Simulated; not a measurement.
# Screened interactions in Cs2TcBr6 (started from the K2PtCl6 type) (Fm-3m)

How strongly is the local Coulomb interaction screened in Cs2TcBr6 (started from the K2PtCl6 type) (Fm-3m)?

Program: an electronic-structure code. Level of theory: non-magnetic LDA, then constrained RPA, plane waves, PAW. Results are calculated unless marked as measured.

The structure was built from a prototype and need not be the compound's stable phase.

## (1) Starting point

The structure is cubic, space group Fm-3m (No. 225). The conventional cell has a = 10.185 Å, b = 10.185 Å, c = 10.185 Å, α = 90.00°, β = 90.00°, γ = 90.00°. Nearest to Cs lie 12 Br at 3.60 Å. Nearest to Tc lie 6 Br at 2.48 Å. Nearest to Br lie 1 Tc at 2.48 Å and 4 Cs at 3.60 Å. Farther neighbours and most contacts between anions are not listed.

Structure file:

```cif
data_structure
_symmetry_space_group_name_H-M 'Fm-3m'
_symmetry_Int_Tables_number 225
_cell_length_a 10.1852
_cell_length_b 10.1852
_cell_length_c 10.1852
_cell_angle_alpha 90.000
_cell_angle_beta 90.000
_cell_angle_gamma 90.000
_cell_volume 1056.59
loop_
_atom_site_label
_atom_site_type_symbol
_atom_site_symmetry_multiplicity
_atom_site_Wyckoff_symbol
_atom_site_fract_x
_atom_site_fract_y
_atom_site_fract_z
_atom_site_occupancy
Cs1 Cs 8 c 0.75000 0.25000 0.75000 1
Tc1 Tc 4 a 0.00000 0.00000 0.00000 1
Br1 Br 24 e 0.74303 0.50000 0.00000 1
```

The structure was relaxed with LDA. The structure type comes from a generator and need not be one that this composition takes. The structure was generated from a model, not taken from a measurement. The runs that relaxed it are not among those shown. The program's search for lower electronic states was switched off, so nothing shows that the state found is the lowest. Spin-orbit coupling is left out unless a step names it. The default PAW set here is soft_2. Its files were made with PBE.

## (2) LDA bands and orbital weights

This step: DFT, LDA, plane waves, PAW.

The input, input.yaml:

```yaml
crystal:
  lattice:
    - [5.09259338, 0.0, 5.09259338]
    - [5.09259338, 5.09259338, 0.0]
    - [0.0, 5.09259338, 5.09259338]
  atoms:
    - { symbol: Cs, position: [0.25, 0.25, 0.25] }
    - { symbol: Cs, position: [0.75, 0.75, 0.75] }
    - { symbol: Tc, position: [0.0, 0.0, 0.0] }
    - { symbol: Br, position: [0.2430326416, 0.2430326416, 0.7569673584] }
    - { symbol: Br, position: [0.7569673584, 0.7569673584, 0.2430326416] }
    - { symbol: Br, position: [0.2430326416, 0.7569673584, 0.2430326416] }
    - { symbol: Br, position: [0.7569673584, 0.2430326416, 0.7569673584] }
    - { symbol: Br, position: [0.7569673584, 0.2430326416, 0.2430326416] }
    - { symbol: Br, position: [0.2430326416, 0.7569673584, 0.7569673584] }
kpoints:
  mp_grid: { grid: [4, 4, 4] }
  band_path:
    path:
      - [[0.0, 0.0, 0.0], [0.5, 0.0, 0.5], [0.625, 0.25, 0.625]]
      - [[0.375, 0.375, 0.75], [0.0, 0.0, 0.0], [0.5, 0.5, 0.5], [0.5, 0.25, 0.75], [0.5, 0.0, 0.5]]
    npoints: 10
hamiltonian:
  xc: lda
scf:
  occupations: { method: gaussian, width: 0.08 }
  n_extra_bands: 19
  max_iter: 150
  lower_state_search: "off"
output:
  eigenvalues: true
  forces: true
  stress: true
  fatbands: true
  write_density: true
  write_potential: true
  elf: true
  volumetric_format: npy
```

On the command line:

```console
dft run input.yaml --threads 4 --pin off --max-ram 14745MiB --backend cpu --events-out ev --progress --plain --runs-dir out
```

Numbers of over 12 decimals in the logs are rounded to 6 here.

Output:

```text
scf.n_extra_bands = 19 over 38 filled bands (N_el = 75.0): the run solves 57 bands
Engine: dft, aarch64-unknown-linux-gnu
Pseudopotentials: kind: paw
Pseudopotential: Cs, paw, valence charge 9, recommended cutoff 420 eV (normal), Cs.paw
Pseudopotential: Tc, paw, valence charge 15, recommended cutoff 500 eV (normal), Tc.paw
Pseudopotential: Br, paw, valence charge 7, recommended cutoff 420 eV (normal), Br.paw
Functional definition: SPW92
  exchange = slater_x
  correlation = pw_c
Crystal: 9 atoms, lattice volume = 264.148 Å³
Basis set: ecut = 500 eV, 6735 PW (Γ)
Bands: 57, of which v1, the nominal top of the filled ones, is band 38 counted from 1 (37 counted from 0)
Symmetry: 48 space group operations
Space group: Fm-3m (ITA 225), of the structure as read, at distance tolerance 6.4e-5 Å
k-points: 8 of 64
Non-local potential: Cs, projectors of the file, l = 0: 3, l = 1: 2, l = 2: 2, l = 3: 2
Non-local potential: Tc, projectors of the file, l = 0: 3, l = 1: 3, l = 2: 2, l = 3: 2
Non-local potential: Br, projectors of the file, l = 0: 2, l = 1: 2, l = 2: 2
PAW form: soft (Blöchl's): semilocal exchange-correlation on the pseudo side does not see the compensation charge
PAW frozen core: Cs, regenerated for the run's functional, and the local potential with it (the file was generated under x = pbe(κ = 0.804, μ = 0.219515), c = pbe(β = 0.066725))
PAW frozen core: Tc, regenerated for the run's functional, and the local potential with it (the file was generated under x = pbe(κ = 0.804, μ = 0.219515), c = pbe(β = 0.066725))
PAW frozen core: Br, regenerated for the run's functional, and the local potential with it (the file was generated under x = pbe(κ = 0.804, μ = 0.219515), c = pbe(β = 0.066725))
PAW one-centre angular grid: Cs, 194 points (default); XC on 64 Gauss nodes
PAW one-centre angular grid: Tc, 590 points (default); XC on 64 Gauss nodes
PAW one-centre angular grid: Br, 110 points (default); XC on 64 Gauss nodes
Initial density: superposition of atomic densities (chi_scale 0.1, normalization cell, long waves kept (reshape's long-wave potential 0.00 eV rms))
Initial wavefunctions: pseudopotential atomic-orbital guess
Functional: x = slater, c = lda
SCF iter   1: F=—  HF=-32468.696164 eV  |F-HF|=—  |Δ(HF+E_count)|=         —  Δρ=7.23e-2  dr2=3.74e1  ethr=3.10e-3  ⟨swp⟩=8.1  Hψ=2342  notcnv=0  defer=37
preconditioner: auto → Kerker (q_TF=auto, 2.212 Å⁻¹)  [metal: Δε(μ)=0.030 eV  Ē_g=11.393 eV  σ=0.080 eV  W_gap=0.21  n_scr=58 (ndim 8)  ℏωp=18.1 eV  f_vac=0.000  D(μ)=24.04/eV (n_scr^D=306)]
SCF iter   2: F=—  HF=-32465.846448 eV  |F-HF|=—  |Δ(HF+E_count)|=    2.85e0  Δρ=3.83e-2  dr2=1.18e1  ethr=3.10e-3  ⟨swp⟩=2.9  Hψ=702  notcnv=0  defer=93
SCF iter   3: F=—  HF=-32463.917839 eV  |F-HF|=—  |Δ(HF+E_count)|=    1.93e0  Δρ=1.48e-2  dr2=1.53e0  ethr=3.10e-3  ⟨swp⟩=3.0  Hψ=765  notcnv=0  defer=93
SCF iter   4: F=—  HF=-32463.576028 eV  |F-HF|=—  |Δ(HF+E_count)|=   3.42e-1  Δρ=3.47e-3  dr2=7.73e-2  ethr=2.03e-3  ⟨swp⟩=2.6  Hψ=615  notcnv=0  defer=89
SCF iter   5: F=—  HF=-32463.554482 eV  |F-HF|=—  |Δ(HF+E_count)|=   2.15e-2  Δρ=2.28e-3  dr2=3.16e-2  ethr=1.03e-4  ⟨swp⟩=2.4  Hψ=647  notcnv=0  defer=89
SCF iter   6: F=—  HF=-32463.551742 eV  |F-HF|=—  |Δ(HF+E_count)|=   2.74e-3  Δρ=1.33e-3  dr2=9.84e-3  ethr=4.21e-5  ⟨swp⟩=1.8  Hψ=534  notcnv=0  defer=88
SCF iter   7: F=—  HF=-32463.550396 eV  |F-HF|=—  |Δ(HF+E_count)|=   1.35e-3  Δρ=4.13e-4  dr2=8.41e-4  ethr=1.31e-5  ⟨swp⟩=2.0  Hψ=512  notcnv=0  defer=88
SCF iter   8: F=—  HF=-32463.550285 eV  |F-HF|=—  |Δ(HF+E_count)|=   1.11e-4  Δρ=6.06e-5  dr2=1.60e-5  ethr=1.12e-6  ⟨swp⟩=2.1  Hψ=485  notcnv=0  defer=88
SCF iter   9: F=—  HF=-32463.550172 eV  |F-HF|=—  |Δ(HF+E_count)|=   1.13e-4  Δρ=1.01e-5  dr2=6.82e-7  ethr=2.13e-8  ⟨swp⟩=2.2  Hψ=667  notcnv=0  defer=88
SCF iter  10: F=-32463.550172 eV  HF=-32463.550172 eV  |F-HF|=1.65e-8  |Δ(HF+E_count)|=   2.38e-8  Δρ=2.14e-6  dr2=3.93e-8  ethr=1.33e-10  ⟨swp⟩=22.5  Hψ=4472  notcnv=0
SCF 1 converged in 10 iterations: F = -32463.550172 eV  dr2 = 3.93e-8
  greatest PAW one-centre occupation: 0.991 electrons in one spin orbital (limit 2), on the Tc atom at site 2 (counted from 0), in its partial waves of l = 0
NSCF: frozen V_eff on 62 k-points
SCF converged after 10 iterations
Free energy (F): -32463.550172 eV
Harris-Foulkes:  -32463.550172 eV  (|F-HF|=1.65e-8)
Internal energy: -32463.508935 eV  (E = F + TS)
E sigma→0 (E₀):  -32463.529553 eV
Entropy (-TS):   -0.041237 eV (-4.582 meV/atom)
Fermi energy:    5.522894 eV
--- Per-component energies (eV) ---
  E_band       = -402.831470
  E_kinetic    = 1715.053015
  E_local      = -4337.061396  (includes V_loc(G=0)·N_el)
  E_nonlocal   = 790.077378
  E_hartree    = 1425.772792
  E_xc         = -2151.830461
  E_vxc        = -1178.017750  (∫ρ·V_xc dr)
  E_paw        = -25934.573010  (= ΣΔE_a)
  E_vpaw       = -244.419641  (= ΣTr[D̂ρ^β])
  E_aug_tail   = 0.000006  (compensation charges beyond the density's cutoff)
  E_ewald      = -3973.239160
  E_core_change = 2.291901  (= ΣΔE_core)
  E_smearing   = -0.041237  (= −TS)
  E_closure    = 0.000000  (closes the sum)
  Σ components = -32463.550172   (vs F -32463.550172, Δ=0.00e0)
--- Forces (eV/Å), atoms counted from 1 ---
  atom   1  Cs    -0.00000000     0.00000000    -0.00000000
  atom   2  Cs    -0.00000000     0.00000000     0.00000000
  atom   3  Tc    -0.00000000    -0.00000000    -0.00000000
  atom   4  Br    -0.00134135     0.00000000     0.00000000
  atom   5  Br     0.00134135    -0.00000000    -0.00000000
  atom   6  Br    -0.00000000     0.00000000    -0.00134135
  atom   7  Br     0.00000000    -0.00000000     0.00134135
  atom   8  Br    -0.00000000    -0.00134135     0.00000000
  atom   9  Br     0.00000000     0.00134135    -0.00000000
  max |Σ_I F_I| component: 4.63e-18 eV/Å
--- Stress (GPa, compression-positive) ---
        0.007070      -0.000000      -0.000000
        0.000000       0.007070       0.000000
       -0.000000      -0.000000       0.007070
  P = ⅓ Tr σ = 0.0071 GPa (0.071 kbar)
--- Band table (eV; the first three rows and the last of 8) ---
  k-point 0: bands = [... 34 lower, 4.5603, 4.5603, 5.2956, 5.2956, 5.2956, 8.4336, 8.4336, 9.6223, ... 15 higher]
  k-point 1: bands = [... 34 lower, 4.3064, 4.3947, 5.3498, 5.4377, 5.4377, 8.1853, 8.1853, 10.1629, ... 15 higher]
  k-point 2: bands = [... 34 lower, 4.2390, 4.2390, 5.3566, 5.5197, 5.5197, 8.0083, 8.0083, 11.1092, ... 15 higher]
  k-point 7: bands = [... 34 lower, 4.1082, 4.1082, 5.4969, 5.4969, 5.7899, 7.4493, 8.1038, 11.8219, ... 15 higher]
```

Wall time 25 s (4 threads of Arm Neoverse V1, shared host); peak memory 1.1 GiB; 95 s of CPU time.

Reading the cycles: dr2 is the Hartree energy of the density residual (eV), the measure of convergence; HF is the Harris–Foulkes estimate of the energy, which meets the free energy F at convergence.

This step gave:

- pressure: 0.007070 GPa

The electronic bands at the labelled points (eV, zero at the Fermi level):

```csv
point,band 35,band 36,band 37,band 38,band 39,band 40,band 41,band 42
Γ,-0.96,-0.96,-0.23,-0.23,-0.23,2.91,2.91,4.10
halfway,-1.35,-0.98,-0.34,0.07,0.07,2.19,2.91,4.75
X,-1.56,-1.00,-0.43,0.27,0.27,1.57,2.90,5.87
halfway,-1.55,-1.05,-0.36,0.25,0.26,1.65,2.83,5.93
U,-1.50,-1.19,-0.23,0.17,0.21,1.86,2.68,5.98
jump to K,-1.50,-1.19,-0.23,0.17,0.21,1.86,2.68,5.98
halfway,-1.22,-1.18,-0.10,-0.05,-0.04,2.51,2.61,4.86
Γ,-0.96,-0.96,-0.23,-0.23,-0.23,2.91,2.91,4.10
halfway,-1.22,-1.13,-0.17,-0.09,-0.09,2.66,2.66,4.64
L,-1.28,-1.28,-0.17,0.00,0.00,2.49,2.49,5.59
halfway,-1.47,-1.37,-0.07,-0.02,0.15,2.18,2.54,5.80
W,-1.41,-1.41,-0.03,-0.03,0.27,1.93,2.58,6.30
halfway,-1.63,-1.11,-0.29,0.19,0.27,1.72,2.77,6.07
X,-1.56,-1.00,-0.43,0.27,0.27,1.57,2.90,5.87
```

Of the projections kept (Tc 4d, Br 4p), the largest for each band there; the rest of the weight can lie on other orbitals:

```csv
point,band 35,band 36,band 37,band 38,band 39,band 40,band 41,band 42
Γ,Br 4p 1.00,Br 4p 1.00,Tc 4d 0.68,Tc 4d 0.68,Tc 4d 0.68,Br 4p 0.48,Br 4p 0.48,Tc 4d 0.01
X,Br 4p 0.99,Br 4p 0.99,Tc 4d 0.76,Tc 4d 0.64,Tc 4d 0.64,Tc 4d 0.55,Tc 4d 0.48,Br 4p 0.07
U,Br 4p 0.99,Br 4p 0.99,Tc 4d 0.70,Tc 4d 0.64,Tc 4d 0.64,Tc 4d 0.52,Tc 4d 0.49,-
K,Br 4p 0.99,Br 4p 0.99,Tc 4d 0.70,Tc 4d 0.64,Tc 4d 0.64,Tc 4d 0.52,Tc 4d 0.49,-
Γ,Br 4p 1.00,Br 4p 1.00,Tc 4d 0.68,Tc 4d 0.68,Tc 4d 0.68,Br 4p 0.48,Br 4p 0.48,Tc 4d 0.01
L,Br 4p 0.98,Br 4p 0.98,Tc 4d 0.71,Tc 4d 0.66,Tc 4d 0.66,Tc 4d 0.49,Tc 4d 0.49,Br 4p 0.03
```

Valence density in the ac plane of the conventional cell at fractional y = 0.000, with atoms of Tc and Br within 0.2 Å of it. It is the smooth field of the valence electrons, not physical close to the nuclei.

Ten steps, logarithmic in the rise over the least value, from '_' (0.0 e/Å³) to '@' (7.1 e/Å³), each cell a mean:
```
@@@@**==++++++++++++--..____________::==++++++++++==++%%@@
##**==----++++++++==::..____________..--++++++++==----++##
====--::::--------::..................::--------::::::--==
++++--::................::--====--::................--==++
++**++--..__________..--==++++++++--::..________..::==++++
--++++--..__________..--++++==++**==::..________..::++**==
++**++--..__________..--++++==++**==::..________..::==++++
++++==::..__________..--==++****++--::..________....--==++
--::::......::::::....::--==++====::....::::::........::--
..____....--======--::::--==++++==--::--======--::..____..
______..--++++****++==--++%%@@%%**====++++++**++==::______
______..--++++--==**++==##@@@@@@%%++==++++--==++==::..____
______..--++++==++++++==**@@@@@@%%++==++++++++++==::______
______..::==++++++++----==**####++----==++++++++--..______
..........::--------::::--======--::::::--------::........
==--::................::--++++++==--................::--==
++++==--..__________..--++**++++++==::..________..::--++++
==++++--..__________::--++++--==**==::..________..::==**++
==++++--..__________..--++**++++++==::..________..::==**++
**++==--..__________..::==++++++==--....________..::--++**
++==--::..::::::::......::::----::........::::::....::====
++==--::::--======--....____....____..::--======--::--==++
@@%%++--==++****++++--..____________::==++**++++++====##%%
@@@@**==++**==--++++--..__________..::==++==--++++==++%%@@
```
Columns run along a (10.2 Å), rows up along c (10.2 Å), edges of the conventional cell, whose origin can differ from the input's. Atoms in or near the plane, at fractional coordinates: Tc at (0.00, 0.00), Tc at (0.50, 0.50), Br at (0.24, 0.00), Br at (0.74, 0.50), Br at (0.26, 0.50), Br at (0.76, 0.00), Br at (0.00, 0.24), Br at (0.50, 0.74), Br at (0.00, 0.76), Br at (0.50, 0.26).

Electrostatic potential energy in the ac plane of the conventional cell at fractional y = 0.000, with atoms of Tc and Br within 0.2 Å of it. With pseudopotentials it is smooth inside the atoms' cores, unlike the true potential.

Ten even steps from '0' (-74 eV) to '9' (11 eV), each cell a mean:
```
00688400269999999998400268730
36899854689999999999754689874
88999999999999999999999999998
78999999999999899999999999987
13799999999985347999999999952
01699999999961003899999999830
02799999999961003899999999841
57999999999985347999999999986
99999999999998889999999999999
99999988899998778999988999999
99999842368973115898423699999
99999510038850002786100389999
99999610048860003786200489999
99999864589985347898645799999
99999999999998889999999999999
89999999999998778999999999999
35899999999973125999999999974
01699999999961003899999999830
01699999999972014899999999830
35899999999997568999999999974
88999999999999999999999999998
78999988899999999999988999987
13798632489999999999632489851
00588300159999999998300168720
```
Columns run along a (10.2 Å; values clipped at the 3rd and 97th percentile), rows up along c (10.2 Å), edges of the conventional cell, whose origin can differ from the input's. Atoms in or near the plane, at fractional coordinates: Tc at (0.00, 0.00), Tc at (0.50, 0.50), Br at (0.24, 0.00), Br at (0.74, 0.50), Br at (0.26, 0.50), Br at (0.76, 0.00), Br at (0.00, 0.24), Br at (0.50, 0.74), Br at (0.00, 0.76), Br at (0.50, 0.26).

[end of part 1 of 3]

[Paths, hosts, dates, memory and timing lines, banners, echoed tables and standing remarks are left out of the program output.]

[Logs are printed without paths, hosts, clocks, repeated set-up lines and the standing remarks that a program may print on its own settings, such as how far it seeks lower states.]

[Runs of the session that timed out or met a known fault of the program may be left out.]

[Hosts, paths, dates, database ids (printed as entryN), source tags and the programs' standing remarks are cut or masked in the printed files.]
